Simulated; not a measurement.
## Dielectric response of ZnF2 (110) films

Aim: the electronic and static ε of rutile ZnF2 (110) from films of several thicknesses in a field.

Main program and level: unnamed code; plane-wave DFT, LDA, built-in PAW.

### 1. Starting point

The cell holds 12 atoms: 8 F and 4 Zn. Its edges and angles: a = 3.134 Å, b = 6.652 Å, c = 23.947 Å, α = 90.0°, β = 90.0°, γ = 90.0°. It derives from ZnF2 (rutile ZnF2). Vacuum lies along c.

### 2. Relaxation, 12 atoms, units 2

The structure is relaxed first, because levels and dipoles at a surface follow the positions of the outer atoms.

input.yaml reads:

```yaml
crystal:
  lattice:
    - [3.134, 0.0, 0.0]
    - [0.0, 6.6524606, 0.0]
    - [0.0, 0.0, 23.9472997741]
  atoms:
    - { symbol: F, position: [0.0, 0.5, 0.3758252532] }
    - { symbol: Zn, position: [0.0, 0.0, 0.4305510364] }
    - { symbol: Zn, position: [0.5, 0.5, 0.4305510364] }
    - { symbol: F, position: [0.5, 0.803, 0.4305510364] }
    - { symbol: F, position: [0.5, 0.197, 0.4305510364] }
    - { symbol: F, position: [0.0, 0.5, 0.4852768197] }
    - { symbol: F, position: [0.0, 0.0, 0.5147231803] }
    - { symbol: Zn, position: [0.0, 0.5, 0.5694489636] }
    - { symbol: Zn, position: [0.5, 0.0, 0.5694489636] }
    - { symbol: F, position: [0.5, 0.303, 0.5694489636] }
    - { symbol: F, position: [0.5, 0.697, 0.5694489636] }
    - { symbol: F, position: [0.0, 0.0, 0.6241747468] }
kpoints:
  mp_grid: { grid: [8, 4, 1] }
hamiltonian:
  xc: lda
scf:
  occupations: { method: fixed }
  convergence: { dr2_threshold: 1.0e-09 }
efield:
  axis: 3
  dipole_correction: true
  ramp_position: 0.97
  ramp_width: 0.06
relax:
  f_tol: 0.003
  max_steps: 100
output:
  eigenvalues: true
  write_potential: true
  write_density: true
  volumetric_format: npy
```

Command:

```bash
$ dft run input.yaml --threads 8 --pin off --max-ram 12288MiB --backend cpu --events-out ev --progress --plain --runs-dir out
```

Numbers of over 12 decimals in the logs are rounded to 6 here.

Output:

```text
Engine: dft, x86_64-unknown-linux-gnu
Pseudopotentials: kind: paw
Pseudopotential: F, paw, valence charge 7, recommended cutoff 420 eV (normal), F.paw
Pseudopotential: Zn, paw, valence charge 12, recommended cutoff 420 eV (normal), Zn.paw
Functional definition: SPW92
  exchange = slater_x
  correlation = pw_c
Crystal: 12 atoms, lattice volume = 499.273 Å³
Basis set: ecut = 420 eV, 9785 PW (Γ)
Bands: 64, of which v1, the nominal top of the filled ones, is band 52 counted from 1 (51 counted from 0)
Symmetry: 4 space group operations
k-points: 15 of 32
Non-local potential: F, projectors of the file, l = 0: 2, l = 1: 2, l = 2: 1
Non-local potential: Zn, projectors of the file, l = 0: 2, l = 1: 2, l = 2: 3, l = 3: 1
PAW form: soft (Blöchl's): semilocal exchange-correlation on the pseudo side does not see the compensation charge
PAW frozen core: F, regenerated for the run's functional, and the local potential with it (the file was generated under x = pbe(κ = 0.804, μ = 0.219515), c = pbe(β = 0.066725))
PAW frozen core: Zn, regenerated for the run's functional, and the local potential with it (the file was generated under x = pbe(κ = 0.804, μ = 0.219515), c = pbe(β = 0.066725))
PAW one-centre angular grid: F, 110 points (default); XC on 64 Gauss nodes
PAW one-centre angular grid: Zn, 590 points (default); XC on 64 Gauss nodes
Initial density: superposition of atomic densities (neutral atoms: chi_scale 0, normalization atom), corrected by the library's trained network
Initial wavefunctions: pseudopotential atomic-orbital guess
Functional: x = slater, c = lda
SCF iter   1: F=—  HF=-19338.292122 eV  |F-HF|=—  |Δ(HF+E_count)|=         —  Δρ=1.19e-2  dr2=4.97e-1  ethr=1.77e-3  p=0.000 e·Å  D=2.01e-13 V/Å  ΔV_dip=-0.00 eV  dr2_dipole=4.76e-9  V_vac-E_F(+/−)=7.78/7.78 eV  ⟨swp⟩=6.1  Hψ=3809  notcnv=0  defer=150
efield: sawtooth ramp at fractional position 0.9700 (set: `efield.ramp_position`, or a place that a band, a saddle search or an elastic batch's reference lends), width 0.0600; the density the first Hamiltonian is built on has a dipole p = 0.000 e·Å; the dipole correction subtracts the counter field D = 2.01e-13 V/Å, which shifts the + side's vacuum level by -0.00 eV against the − side's; the planar-averaged density in the ramp window peaks in size at 7.9e-6 e/Å³
preconditioner: auto → Resta (q_TF=auto, 2.101 Å⁻¹)  ε∞=2.4  [insulator: Δε(μ)=2.317 eV  Ē_g=14.331 eV  n_scr=70 (ndim 8)  ℏωp=16.9 eV  f_vac=0.698  ε∞_Penn≈2.4  vacuum switching on, ρ_ref=1.5e-2 e/Å³]
SCF iter   2: F=—  HF=-19338.158512 eV  |F-HF|=—  |Δ(HF+E_count)|=   1.34e-1  Δρ=4.18e-3  dr2=3.17e-2  ethr=4.78e-4  p=0.000 e·Å  D=8.65e-6 V/Å  ΔV_dip=-0.00 eV  dr2_dipole=2.91e-10  V_vac-E_F(+/−)=8.26/8.26 eV  ⟨swp⟩=2.0  Hψ=1894  notcnv=0  defer=150
density mixer auto → msr1: gapped (density of states about μ 0.02 of a free-electron gas's, 70 screened modes)
SCF iter   3: F=—  HF=-19338.149354 eV  |F-HF|=—  |Δ(HF+E_count)|=   9.16e-3  Δρ=1.10e-3  dr2=4.10e-3  ethr=3.05e-5  p=0.000 e·Å  D=1.43e-5 V/Å  ΔV_dip=-0.00 eV  dr2_dipole=3.82e-9  V_vac-E_F(+/−)=8.23/8.23 eV  ⟨swp⟩=2.0  Hψ=1606  notcnv=0  defer=150
SCF iter   4: F=—  HF=-19338.149165 eV  |F-HF|=—  |Δ(HF+E_count)|=   1.88e-4  Δρ=7.85e-4  dr2=1.65e-3  ethr=3.94e-6  p=-0.000 e·Å  D=-8.59e-6 V/Å  ΔV_dip=0.00 eV  dr2_dipole=3.74e-9  V_vac-E_F(+/−)=8.32/8.32 eV  ⟨swp⟩=2.2  Hψ=1573  notcnv=0  defer=150
SCF iter   5: F=—  HF=-19338.148768 eV  |F-HF|=—  |Δ(HF+E_count)|=   3.98e-4  Δρ=1.54e-4  dr2=6.46e-5  ethr=1.59e-6  p=-0.000 e·Å  D=-1.70e-6 V/Å  ΔV_dip=0.00 eV  dr2_dipole=1.18e-11  V_vac-E_F(+/−)=8.33/8.33 eV  ⟨swp⟩=2.0  Hψ=1568  notcnv=0  defer=150
SCF iter   6: F=—  HF=-19338.148767 eV  |F-HF|=—  |Δ(HF+E_count)|=   4.84e-7  Δρ=6.17e-5  dr2=1.10e-5  ethr=6.21e-8  p=-0.000 e·Å  D=-9.87e-7 V/Å  ΔV_dip=0.00 eV  dr2_dipole=4.57e-11  V_vac-E_F(+/−)=8.33/8.33 eV  ⟨swp⟩=2.0  Hψ=1728  notcnv=0  defer=142
SCF iter   7: F=—  HF=-19338.148763 eV  |F-HF|=—  |Δ(HF+E_count)|=   3.74e-6  Δρ=3.04e-5  dr2=2.66e-6  ethr=1.06e-8  p=0.000 e·Å  D=9.49e-7 V/Å  ΔV_dip=-0.00 eV  dr2_dipole=2.49e-11  V_vac-E_F(+/−)=8.34/8.34 eV  ⟨swp⟩=2.0  Hψ=1437  notcnv=0  defer=132
SCF iter   8: F=—  HF=-19338.148928 eV  |F-HF|=—  |Δ(HF+E_count)|=   1.65e-4  Δρ=4.05e-6  dr2=6.18e-8  ethr=2.55e-9  p=0.000 e·Å  D=2.24e-7 V/Å  ΔV_dip=-0.00 eV  dr2_dipole=3.17e-14  V_vac-E_F(+/−)=8.34/8.34 eV  ⟨swp⟩=2.0  Hψ=1642  notcnv=0  defer=127
SCF iter   9: F=—  HF=-19338.148928 eV  |F-HF|=—  |Δ(HF+E_count)|=   7.34e-9  Δρ=1.34e-6  dr2=6.05e-9  ethr=5.95e-11  p=0.000 e·Å  D=3.41e-7 V/Å  ΔV_dip=-0.00 eV  dr2_dipole=3.99e-12  V_vac-E_F(+/−)=8.34/8.34 eV  ⟨swp⟩=2.0  Hψ=1624  notcnv=0  defer=127
SCF iter  10: F=-19338.148928 eV  HF=-19338.148928 eV  |F-HF|=7.28e-11  |Δ(HF+E_count)|=   2.45e-9  Δρ=4.77e-7  dr2=5.30e-10  ethr=1.00e-12  p=0.000 e·Å  D=4.95e-8 V/Å  ΔV_dip=-0.00 eV  dr2_dipole=9.36e-14  V_vac-E_F(+/−)=8.34/8.34 eV  ⟨swp⟩=27.7  Hψ=8693  notcnv=0
SCF 1 converged in 10 iterations: F = -19338.148928 eV  dr2 = 5.30e-10
  greatest PAW one-centre occupation: 0.996 electrons in one spin orbital (limit 2), on the Zn atom at site 7 (counted from 0), in its partial waves of l = 2
relax step   1: F+E_penalty+E_count = -19338.14892849 eV  Δ(F+E_penalty+E_count) = +0.000e0 eV  max|allowed force component| = 1.472e0 eV/Å  Δτ_max = 0.0000 Å  (10 SCF iters, accepted)
Initial density: handed on by an earlier stage of this run
Initial wavefunctions: those handed on with the density
iter 1 solved again at ethr=1.02e-4 eV; its pass at ethr=3.10e-3 eV (dr2=1.06e-1 eV) is discarded
SCF iter   1: F=—  HF=-19338.634279 eV  |F-HF|=—  |Δ(HF+E_count)|=         —  Δρ=6.24e-3  dr2=1.06e-1  ethr=1.02e-4  p=0.000 e·Å  D=4.95e-8 V/Å  ΔV_dip=-0.00 eV  dr2_dipole=1.38e-11  V_vac-E_F(+/−)=8.31/8.31 eV  ⟨swp⟩=1.9  Hψ=3422  notcnv=0  defer=150
efield: sawtooth ramp at fractional position 0.9700 (set: `efield.ramp_position`, or a place that a band, a saddle search or an elastic batch's reference lends), width 0.0600; the density the first Hamiltonian is built on has a dipole p = 0.000 e·Å; the dipole correction subtracts the counter field D = 4.95e-8 V/Å, which shifts the + side's vacuum level by -0.00 eV against the − side's; the planar-averaged density in the ramp window peaks in size at 1.9e-6 e/Å³
preconditioner: auto → Resta (q_TF=auto, 2.101 Å⁻¹)  ε∞=2.4  [insulator: Δε(μ)=2.679 eV  Ē_g=14.571 eV  n_scr=70 (ndim 8)  ℏωp=16.9 eV  f_vac=0.701  ε∞_Penn≈2.4  vacuum switching on, ρ_ref=1.5e-2 e/Å³]
[...]
SCF 3 converged in 10 iterations: F = -19338.922694 eV  dr2 = 6.34e-10
relax step   3: F+E_penalty+E_count = -19338.92269433 eV  Δ(F+E_penalty+E_count) = -3.319e-1 eV  max|allowed force component| = 2.745e-1 eV/Å  Δτ_max = 0.1449 Å  (10 SCF iters, accepted)
[...]
relax step   4: F+E_penalty+E_count = -19338.94125568 eV  Δ(F+E_penalty+E_count) = -1.856e-2 eV  max|allowed force component| = 9.496e-2 eV/Å  Δτ_max = 0.0425 Å  (9 SCF iters, accepted)
[...]
relax step   5: F+E_penalty+E_count = -19338.94251901 eV  Δ(F+E_penalty+E_count) = -1.263e-3 eV  max|allowed force component| = 1.376e-2 eV/Å  Δτ_max = 0.0102 Å  (8 SCF iters, accepted)
[...]
relax step   6: F+E_penalty+E_count = -19338.94253216 eV  Δ(F+E_penalty+E_count) = -1.315e-5 eV  max|allowed force component| = 8.772e-3 eV/Å  Δτ_max = 0.0023 Å  (7 SCF iters, accepted)
SCF iter   1: F=—  HF=-19338.942424 eV  |F-HF|=—  |Δ(HF+E_count)|=         —  Δρ=2.03e-4  dr2=6.68e-5  ethr=1.65e-6  p=-0.000 e·Å  D=-4.07e-7 V/Å  ΔV_dip=0.00 eV  dr2_dipole=1.30e-11  V_vac-E_F(+/−)=8.54/8.54 eV  ⟨swp⟩=2.8  Hψ=2056  notcnv=0  defer=150
efield: sawtooth ramp at fractional position 0.9700 (set: `efield.ramp_position`, or a place that a band, a saddle search or an elastic batch's reference lends), width 0.0600; the density the first Hamiltonian is built on has a dipole p = -0.000 e·Å; the dipole correction subtracts the counter field D = -4.07e-7 V/Å, which shifts the + side's vacuum level by +0.00 eV against the − side's; the planar-averaged density in the ramp window peaks in size at 3.0e-6 e/Å³
preconditioner: auto → Resta (q_TF=auto, 2.101 Å⁻¹)  ε∞=2.3  [insulator: Δε(μ)=3.335 eV  Ē_g=14.605 eV  n_scr=70 (ndim 8)  ℏωp=16.9 eV  f_vac=0.700  ε∞_Penn≈2.3  vacuum switching on, ρ_ref=1.5e-2 e/Å³]
SCF iter   2: F=—  HF=-19338.942408 eV  |F-HF|=—  |Δ(HF+E_count)|=   1.64e-5  Δρ=9.85e-5  dr2=1.59e-5  ethr=6.42e-8  p=0.000 e·Å  D=3.43e-7 V/Å  ΔV_dip=-0.00 eV  dr2_dipole=1.73e-12  V_vac-E_F(+/−)=8.54/8.54 eV  ⟨swp⟩=2.5  Hψ=1781  notcnv=0  defer=134  κ⁻¹=1.0e0(r=1)
density mixer auto → broyden: gapped, where msr1 would fit the directions that read negative (density of states about μ 0.00 of a free-electron gas's, 70 screened modes)
SCF iter   3: F=—  HF=-19338.942407 eV  |F-HF|=—  |Δ(HF+E_count)|=   1.22e-6  Δρ=2.33e-5  dr2=1.67e-6  ethr=1.53e-8  p=0.000 e·Å  D=7.86e-7 V/Å  ΔV_dip=-0.00 eV  dr2_dipole=1.48e-13  V_vac-E_F(+/−)=8.54/8.54 eV  ⟨swp⟩=2.0  Hψ=1424  notcnv=0  defer=115  κ⁻¹=2.2e-1(r=2)
SCF iter   4: F=—  HF=-19338.942564 eV  |F-HF|=—  |Δ(HF+E_count)|=   1.58e-4  Δρ=6.56e-6  dr2=1.96e-7  ethr=1.60e-9  p=0.000 e·Å  D=9.01e-7 V/Å  ΔV_dip=-0.00 eV  dr2_dipole=1.24e-15  V_vac-E_F(+/−)=8.54/8.54 eV  ⟨swp⟩=2.0  Hψ=1496  notcnv=0  defer=115  κ⁻¹=8.8e-3(r=3)
SCF iter   5: F=—  HF=-19338.942564 eV  |F-HF|=—  |Δ(HF+E_count)|=   4.18e-9  Δρ=1.42e-6  dr2=4.86e-9  ethr=1.88e-10  p=0.000 e·Å  D=9.04e-7 V/Å  ΔV_dip=-0.00 eV  dr2_dipole=2.31e-15  V_vac-E_F(+/−)=8.54/8.54 eV  ⟨swp⟩=2.1  Hψ=1577  notcnv=0  defer=115  κ⁻¹=3.1e-4(r=4)
SCF iter   6: F=—  HF=-19338.942564 eV  |F-HF|=—  |Δ(HF+E_count)|=   2.12e-9  Δρ=7.55e-7  dr2=1.32e-9  ethr=1.00e-12  p=0.000 e·Å  D=9.16e-7 V/Å  ΔV_dip=-0.00 eV  dr2_dipole=1.10e-12  V_vac-E_F(+/−)=8.54/8.54 eV  ⟨swp⟩=14.1  Hψ=7049  notcnv=0  κ⁻¹=6.7e-5(r=5)
SCF iter   7: F=-19338.942564 eV  HF=-19338.942564 eV  |F-HF|=3.64e-12  |Δ(HF+E_count)|=  8.44e-10  Δρ=1.29e-7  dr2=7.03e-11  ethr=1.00e-12  p=0.000 e·Å  D=6.29e-7 V/Å  ΔV_dip=-0.00 eV  dr2_dipole=2.92e-15  V_vac-E_F(+/−)=8.54/8.54 eV  ⟨swp⟩=7.0  Hψ=5337  notcnv=0
SCF 7 converged in 7 iterations: F = -19338.942564 eV  dr2 = 7.03e-11
relax step   7: F+E_penalty+E_count = -19338.94256447 eV  Δ(F+E_penalty+E_count) = -3.231e-5 eV  max|allowed force component| = 1.260e-3 eV/Å  Δτ_max = 0.0027 Å  (7 SCF iters, accepted)
WARN: The output density's exchange-correlation potential varies sharply where the density is thin. Do not read a vacuum level from v_tot or v_xc, or from such a field of the output density. On a cell that repeats whose density bears no net charge and no dipole along the vacuum's axis use v_es (v_loc + v_h of the components); under efield.dipole_correction with no amplitude use v_es + v_field, which holds any externa [...]
SCF converged after 7 iterations
Stability not checked: this state was not tested for a lower state beside it, because the mixer in use, unlike msr1, does not test its closes by its own steps (another_mixer; see scf.mixing.algorithm and scf.lower_state_search)
Free energy (F): -19338.942564 eV
Harris-Foulkes:  -19338.942564 eV  (|F-HF|=3.64e-12)
Internal energy: -19338.942564 eV  (E = F + TS)
E sigma→0 (E₀):  -19338.942564 eV
Fermi energy:    -5.128575 eV
Dipole field:    D = 0.000001 V/Å  (p = 0.000002 e·Å, saw-weighted, corrected)
Work function:   Φ+ = 8.5378 eV   Φ− = 8.5378 eV
Levels:          The Fermi level and band energies are counted from a zero that moves with the ramp; work functions are not
--- Per-component energies (eV) ---
  E_band       = -1150.312564
  E_kinetic    = 2160.968683
  E_local      = -112522.244504  (includes V_loc(G=0)·N_el)
  E_nonlocal   = 3111.146174
  E_hartree    = 54645.768764
  E_xc         = -1153.514869
  E_vxc        = -1006.575723  (∫ρ·V_xc dr)
  E_paw        = -8558.665114  (= ΣΔE_a)
  E_vpaw       = -2185.160645  (= ΣTr[D̂ρ^β])
  E_aug_tail   = 0.014836  (compensation charges beyond the density's cutoff)
  E_efield     = 0.000000  (sawtooth field / dipole correction)
  E_vefield    = 0.000000  (∫n·V_field dr)
  E_ewald      = 42970.448887
  E_core_change = 7.134579  (= ΣΔE_core)
  E_smearing   = -0.000000  (= −TS)
  E_closure    = 0.000000  (closes the sum)
  Σ components = -19338.942564   (vs F -19338.942564, Δ=0.00e0)
--- Forces (eV/Å), atoms counted from 1 ---
  atom   1  F      0.00000000     0.00000000    -0.00124536
  atom   2  Zn     0.00000000     0.00000000    -0.00088335
  atom   3  Zn     0.00000000     0.00000000     0.00056024
  atom   4  F      0.00000000     0.00104513     0.00005744
  atom   5  F      0.00000000    -0.00104513     0.00005744
  atom   6  F      0.00000000     0.00000000    -0.00051041
  atom   7  F      0.00000000     0.00000000     0.00050233
  atom   8  Zn     0.00000000     0.00000000     0.00087366
  atom   9  Zn     0.00000000     0.00000000    -0.00056839
  atom  10  F      0.00000000     0.00104172    -0.00006504
  atom  11  F      0.00000000    -0.00104172    -0.00006504
  atom  12  F      0.00000000     0.00000000     0.00125811
  max |Σ_I F_I| component: 2.84e-5 eV/Å
--- Band table (eV; the first three rows and the last of 15) ---
  k-point 0: bands = [... 48 lower, -5.9311, -5.7746, -5.1530, -5.1286, -1.7943, -0.5609, 1.4687, 2.0910, ... 8 higher]
  k-point 1: bands = [... 48 lower, -5.7527, -5.7221, -5.1459, -5.1289, -1.4602, -0.4133, 0.9134, 1.5648, ... 8 higher]
  k-point 2: bands = [... 48 lower, -5.6516, -5.6516, -5.1342, -5.1342, -0.6817, -0.6817, 0.7790, 0.7790, ... 8 higher]
  k-point 14: bands = [... 48 lower, -5.7710, -5.7710, -5.5668, -5.5668, 1.9440, 1.9441, 3.4340, 3.4340, ... 8 higher]
--- Relaxed structure (7 steps of the walk, 7 accepted, 0 SCFs on fresh bases) ---
  F+E_penalty+E_count = -19338.94256447 eV   max|allowed force component| = 1.260e-3 eV/Å
  atoms:
    - { symbol: F, position: [0, 0.5, 0.375094] }
    - { symbol: Zn, position: [0, 0, 0.440896] }
    - { symbol: Zn, position: [0.5, 0.5, 0.420198] }
    - { symbol: F, position: [0.5, 0.815093, 0.428888] }
    - { symbol: F, position: [0.5, 0.184907, 0.428888] }
    - { symbol: F, position: [0, 0.5, 0.479173] }
    - { symbol: F, position: [0, 0, 0.520827] }
    - { symbol: Zn, position: [0, 0.5, 0.559104] }
    - { symbol: Zn, position: [0.5, 0, 0.579801] }
    - { symbol: F, position: [0.5, 0.315095, 0.571112] }
    - { symbol: F, position: [0.5, 0.684905, 0.571112] }
    - { symbol: F, position: [0, 0, 0.624906] }
```

Elapsed: 49 s, on 8 threads of Intel Xeon Platinum 8488C (Sapphire Rapids), shared host; peak memory 1.6 GiB.

The steps of the relaxation:

```
step  energy less that of the first step (eV)  largest force component (eV/Å)
   1                                   0.0000                          1.4716
   2                                  -0.4419                          1.2219
   3                                  -0.7738                          0.2745
   4                                  -0.7923                          0.0950
   5                                  -0.7936                          0.0138
   6                                  -0.7936                          0.0088
   7                                  -0.7936                          0.0013
```

The run keeps the 4 symmetry operations that it works with, so distortions that break them were not tested.

The atoms that moved most (Å):

```
atom     dx      dy      dz  length
 Zn3  0.000   0.000  -0.248   0.248
 Zn9  0.000   0.000   0.248   0.248
 Zn2  0.000   0.000   0.248   0.248
 Zn8  0.000   0.000  -0.248   0.248
  F6  0.000   0.000  -0.146   0.146
  F7  0.000   0.000   0.146   0.146
 F11  0.000  -0.080   0.040   0.090
 F10  0.000   0.080   0.040   0.090
```

Final coordinates:

```cif
data_structure
_symmetry_space_group_name_H-M 'P 1'
_symmetry_Int_Tables_number 1
_cell_length_a 3.1340
_cell_length_b 6.6525
_cell_length_c 23.9473
_cell_angle_alpha 90.000
_cell_angle_beta 90.000
_cell_angle_gamma 90.000
_cell_volume 499.27
loop_
_atom_site_label
_atom_site_type_symbol
_atom_site_fract_x
_atom_site_fract_y
_atom_site_fract_z
_atom_site_occupancy
F1 F 0.00000 0.50000 0.37509 1
Zn2 Zn 0.00000 0.00000 0.44090 1
Zn3 Zn 0.50000 0.50000 0.42020 1
F4 F 0.50000 0.81509 0.42889 1
F5 F 0.50000 0.18491 0.42889 1
F6 F 0.00000 0.50000 0.47917 1
F7 F 0.00000 0.00000 0.52083 1
Zn8 Zn 0.00000 0.50000 0.55910 1
Zn9 Zn 0.50000 0.00000 0.57980 1
F10 F 0.50000 0.31510 0.57111 1
F11 F 0.50000 0.68490 0.57111 1
F12 F 0.00000 0.00000 0.62491 1
```

Numbers from this step:

```
gap on the k-mesh             : 3.334 eV
dipole along the normal       : 1.61e-6 e·Å
ionisation energy, upper face : 8.538 eV
electron affinity, upper face : 5.204 eV
```

Running mean over 3.326 Å of the planar mean; the ramp of the sawtooth is left out. The electron's electrostatic potential energy less the highest filled level by z:

```
z (Å)  electron's electrostatic potential energy less the highest filled level (eV)
  3.0                                                                          8.54
  3.5                                                                          8.54
  4.0                                                                          8.54
  4.5                                                                          8.54
  5.0                                                                          8.54
  5.5                                                                          8.54
  6.0                                                                          8.53
  6.5                                                                          8.51
  7.0                                                                          8.29
  7.5                                                                          7.65
  8.0                                                                          6.69
  8.5                                                                          4.70
  9.0                                                                          2.24
  9.5                                                                         0.782
 10.0                                                                       -0.0823
 10.5                                                                        -0.358
 11.0                                                                        -0.433
 11.5                                                                        -0.503
 12.0                                                                        -0.442
 12.5                                                                        -0.510
 13.0                                                                        -0.419
 13.5                                                                        -0.349
 14.0                                                                       -0.0162
 14.5                                                                         0.899
 15.0                                                                          2.47
 15.5                                                                          4.97
 16.0                                                                          6.81
 16.5                                                                          7.73
 17.0                                                                          8.34
 17.5                                                                          8.51
 18.0                                                                          8.53
 18.5                                                                          8.54
 19.0                                                                          8.54
 19.5                                                                          8.54
 20.0                                                                          8.54
 20.5                                                                          8.54
```

The relaxation took 7 steps and lowered the energy by 0.79 eV; the largest force on the free atoms ends at 0.0013 eV/Å.

The gap is 3.33 eV, with the valence edge 8.54 eV and the conduction edge 5.20 eV under the upper vacuum level.

(Continued in part 2 of 5.)

[Logs are printed without paths, hosts, clocks, repeated set-up lines and the standing remarks that a program may print on its own settings, such as how far it seeks lower states.]

[Hosts, paths, dates, database ids (printed as entryN), source tags and the programs' standing remarks are cut or masked in the printed files.]

[Maps of the electrostatic potential energy from the program leave out the sawtooth potential of an applied field or a dipole correction, so their vacuum need not be flat; planar profiles and work functions include it.]
